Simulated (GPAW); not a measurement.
**MoSeS (2H monolayer (Janus)): sheet polarisability**

Wanted: the sheet polarisability of MoSeS (2H monolayer (Janus)), with cost.

Program: GPAW 26.7.0. Level of theory: PBE and many-body steps on it, plane waves. Results are calculated unless marked as measured.

Most raw output is cut from this account.

### Step 1. Set-up

The cell holds 3 atoms: 1 Mo, 1 S and 1 Se. Its edges and angles: a = 3.249 Å, b = 3.249 Å, c = 14.500 Å, α = 90.0°, β = 90.0°, γ = 120.0°. Vacuum lies along c.

As a file:

```cif
data_structure
_symmetry_space_group_name_H-M 'P 1'
_symmetry_Int_Tables_number 1
_cell_length_a 3.2493
_cell_length_b 3.2493
_cell_length_c 14.5000
_cell_angle_alpha 90.000
_cell_angle_beta 90.000
_cell_angle_gamma 120.000
_cell_volume 132.58
loop_
_atom_site_label
_atom_site_type_symbol
_atom_site_fract_x
_atom_site_fract_y
_atom_site_fract_z
_atom_site_occupancy
Mo1 Mo 0.33333 0.66667 0.50401 1
S2 S 0.66667 0.33333 0.60949 1
Se3 Se 0.66667 0.33333 0.38650 1
```

The structure was relaxed with PBE. The runs that relaxed it are not among those shown.

### Step 2. Empty states on the mesh, 18×18×1 mesh, 79 bands

This step: GPAW 26.7.0; DFT, PBE, plane waves, PAW.

The sums over transitions need many empty states on a uniform mesh; this step solves for them.

run.py

```python
import json
import numpy as np
from gpaw.mpi import world
from gpaw import GPAW

calc = GPAW('gs.gpw').fixed_density(kpts={'size': (18, 18, 1), 'gamma': True},
    nbands=92,
    convergence={'bands': 79},
    txt='nscf.txt')
calc.write('full.gpw', mode='all')
res = {}
kpts = calc.get_ibz_k_points()
res['kpts'] = kpts
res['eigenvalues'] = [calc.get_eigenvalues(kpt=k) for k in range(len(kpts))]
res['n_electrons'] = calc.get_number_of_electrons()

if world.rank == 0:
    with open('result.json', 'w') as f:
        json.dump(res, f, default=lambda x: x.tolist())
```

Started as:

```
> mpirun -n 16 gpaw python run.py
```

Run time: 16 s. Hardware: 16 MPI ranks of Arm Neoverse V2, shared host; peak memory 2.8 GiB.

This step gave:

| Quantity | Value |
| --- | --- |
| gap | 1.556 eV |
| k of the valence top | 0.3333, 0.3333, 0 |
| k of the conduction bottom | 0.3333, 0.3333, 0 |
| least direct gap | 1.556 eV |
| k points computed | 37 |
| lowest point of the top converged band, above the valence top | 33.04 eV |

On this mesh the gap is 1.556 eV.

### Step 3. RPA response

The response function is computed on a frequency grid, with local fields up to the given cutoff.

This step: linear response, RPA, on PBE, plane waves, PAW.

run.py

```python
import json
import numpy as np
from gpaw.mpi import world
from gpaw.response.df import DielectricFunction

df = DielectricFunction('full.gpw',
    ecut=50,
    nbands=79,
    eta=0.2,
    frequencies={'type': 'nonlinear', 'domega0': 0.05, 'omega2': 10.0},
    intraband=False,
    truncation='2D',
    txt='df.txt')
res = {'optical': {}, 'eels': []}
for d in 'x':
    y0, y = df.get_polarizability(direction=d, xc='RPA', filename=None)
    res['optical'][d] = [y0.real, y0.imag, y.real, y.imag]
res['w'] = df.get_frequencies()
for q_c in [[0.0555555556, 0, 0], [0.2222222222, 0, 0], [0.5, 0, 0], [0.7777777778, 0, 0], [1.2222222222, 0, 0]]:
    res['eels'].append(df.get_eels_spectrum(q_c=q_c, xc='RPA', filename=None))

if world.rank == 0:
    with open('result.json', 'w') as f:
        json.dump(res, f, default=lambda x: x.tolist())
```

Started as:

```
> mpirun -n 16 gpaw python run.py
```

Wall time 19 s (16 MPI ranks); peak memory 7.6 GiB.

This step gave:

| Quantity | Value |
| --- | --- |
| static polarisability of the sheet (Å) | 6.758 |
| the same without local fields | 7.162 |

The static value is 6.76.

RPA, broadening 0.2 eV. The Im polarisability of the sheet by photon energy; read off at these points:

```
photon energy (eV)  xx, no local fields (Å)  xx, local fields (Å)
               0.0                        0                     0
               1.0                    0.479                 0.424
               2.0                     4.35                  3.65
               2.8                     10.3                  10.5
               3.0                     10.1                  10.7
               4.0                     7.22                  7.12
               5.0                     5.02                  4.53
               6.0                     3.98                  3.85
               7.0                     1.97                  1.92
               8.0                     1.18                  1.16
               9.0                     1.66                  1.51
              10.0                     2.34                  1.83
              10.2                     2.59                  2.03
              11.0                     2.27                  1.86
              12.0                     1.53                  1.28
              13.0                     1.34                  1.10
              14.0                     1.03                 0.836
              15.0                    0.832                 0.690
              16.0                    0.576                 0.488
              17.0                    0.394                 0.492
              18.0                    0.276                 0.503
              19.0                    0.219                 0.359
              20.0                    0.169                 0.290
              21.0                    0.135                 0.250
              22.0                    0.118                 0.202
              23.0                   0.0951                 0.171
              24.0                   0.0779                 0.132
              25.0                   0.0724                 0.111
              26.0                   0.0618                0.0910
              27.0                   0.0539                0.0805
              28.0                   0.0510                0.0671
              29.0                   0.0440                0.0583
              30.0                   0.0412                0.0538
              31.0                   0.0427                0.0521
              32.0                   0.0422                0.0473
              33.0                   0.0395                0.0401
              34.0                   0.0402                0.0398
              35.0                   0.0437                0.0422
              36.0                   0.0736                0.0448
              37.0                    0.580                0.0557
              38.0                    0.418                0.0660
              39.0                    0.192                0.0644
```

### Step 4. RPA response, local-field cutoff (18×18×1 mesh, 79 bands, screening to 15 eV, broadening 0.2 eV)

Edit run.py of step 3 so:

```diff
@@ -6,3 +6,3 @@
 df = DielectricFunction('full.gpw',
-    ecut=50,
+    ecut=15,
     nbands=79,
@@ -18,3 +18,3 @@
 res['w'] = df.get_frequencies()
-for q_c in [[0.0555555556, 0, 0], [0.2222222222, 0, 0], [0.5, 0, 0], [0.7777777778, 0, 0], [1.2222222222, 0, 0]]:
+for q_c in [[0.5, 0, 0]]:
     res['eels'].append(df.get_eels_spectrum(q_c=q_c, xc='RPA', filename=None))
```

Started as:

```
> mpirun -n 16 gpaw python run.py
```

Wall time 5.8 s (16 MPI ranks); peak memory 4.8 GiB; 85 s of CPU time.

Numbers from this step:

* static polarisability of the sheet (Å): 7.162
* the same without local fields: 7.162

The static value is 7.16.

### Step 5. RPA response, fewer bands (18×18×1 mesh, 15 bands, screening to 50 eV, broadening 0.2 eV)

Edit run.py of step 4 so:

```diff
@@ -6,4 +6,4 @@
 df = DielectricFunction('full.gpw',
-    ecut=15,
-    nbands=79,
+    ecut=50,
+    nbands=15,
     eta=0.2,
@@ -18,3 +18,3 @@
 res['w'] = df.get_frequencies()
-for q_c in [[0.5, 0, 0]]:
+for q_c in []:
     res['eels'].append(df.get_eels_spectrum(q_c=q_c, xc='RPA', filename=None))
```

Started as:

```
> mpirun -n 16 gpaw python run.py
```

Run time: 4 s. Hardware: 16 MPI ranks; peak memory 2.8 GiB.

This step gave:

```
static polarisability of the sheet (Å) : 4.558
the same without local fields          : 4.772
```

### Step 6. RPA response, scissors (18×18×1 mesh, 79 bands, screening to 50 eV, broadening 0.2 eV)

Edit run.py of step 5 so:

```diff
@@ -7,3 +7,3 @@
     ecut=50,
-    nbands=15,
+    nbands=79,
     eta=0.2,
@@ -12,2 +12,3 @@
     truncation='2D',
+    eshift=0.5,
     txt='df.txt')
```

Started as:

```
> mpirun -n 16 gpaw python run.py
```

The job ended after 5.4 s (16 MPI ranks; peak memory 5.7 GiB; 82 s of CPU time).

Numbers from this step:

```yaml
static_polarisability_of_the_sheet_a: 5.922
the_same_without_local_fields: 6.249
```

The static value is 5.92.

### Step 7. RPA response, unknown integration mode (18×18×1 mesh, 79 bands, screening to 30 eV, broadening 0.2 eV)

Edit run.py of step 6 so:

```diff
@@ -6,3 +6,3 @@
 df = DielectricFunction('full.gpw',
-    ecut=50,
+    ecut=30,
     nbands=79,
@@ -12,3 +12,3 @@
     truncation='2D',
-    eshift=0.5,
+    integrationmode='gaussian',
     txt='df.txt')
```

Started as:

```
> mpirun -n 16 gpaw python run.py
```

Wall time 12 s (16 MPI ranks); peak memory 2.4 GiB.

The run stopped with an error after 12 s.

The program's words: ValueError: Integration mode "gaussian" not implemented.

The fault put into this input: unknown integration mode.

### Step 8. The runs together

Times are wall times on 16 MPI ranks of Arm Neoverse V2, shared host, good to a factor of about two.

The polarisability of a sheet is α = (ε − 1) L / 4π, with L the height of the cell, and does not depend on L.

```
                                                                                             run  static polarisability (Å)  without local fields   time
                                                                                    RPA response                       6.76                  7.16   19 s
RPA response, local-field cutoff (18×18×1 mesh, 79 bands, screening to 15 eV, broadening 0.2 eV)                       7.16                  7.16  5.8 s
       RPA response, fewer bands (18×18×1 mesh, 15 bands, screening to 50 eV, broadening 0.2 eV)                       4.56                  4.77    4 s
          RPA response, scissors (18×18×1 mesh, 79 bands, screening to 50 eV, broadening 0.2 eV)                       5.92                  6.25  5.4 s
```

### Step 9. Outcome

| Property | Result |
| --- | --- |
| RPA response | static polarisability (Å) 6.76 |
| RPA response, local-field cutoff (18×18×1 mesh, 79 bands, screening to 15 eV, broadening 0.2 eV) | static polarisability (Å) 7.16 |
| RPA response, fewer bands (18×18×1 mesh, 15 bands, screening to 50 eV, broadening 0.2 eV) | static polarisability (Å) 4.56 |
| RPA response, scissors (18×18×1 mesh, 79 bands, screening to 50 eV, broadening 0.2 eV) | static polarisability (Å) 5.92 |

**Reading.** In the optical limit the electronic static polarisability (Å) is 6.76, against 7.16 without local fields. RPA response, local-field cutoff (18×18×1 mesh, 79 bands, screening to 15 eV, broadening 0.2 eV): static polarisability (Å) = 7.16. RPA response, fewer bands (18×18×1 mesh, 15 bands, screening to 50 eV, broadening 0.2 eV): static polarisability (Å) = 4.56. RPA response, scissors (18×18×1 mesh, 79 bands, screening to 50 eV, broadening 0.2 eV): static polarisability (Å) = 5.92. ε(0) converges slowly with a Γ-centred mesh, and this one is not shown settled. Unless a shift is named, the levels are those of the density functional, and only a kernel with a long-range part can bind an exciton.

[Paths, hosts, dates, memory and timing lines, banners, echoed tables and standing remarks are left out of the program output.]

[Logs are printed without paths, hosts, clocks, repeated set-up lines and the standing remarks that a program may print on its own settings, such as how far it seeks lower states.]

[Runs of the session that timed out or met a known fault of the program may be left out.]

[Hosts, paths, dates, database ids (printed as entryN), source tags and the programs' standing remarks are cut or masked in the printed files.]
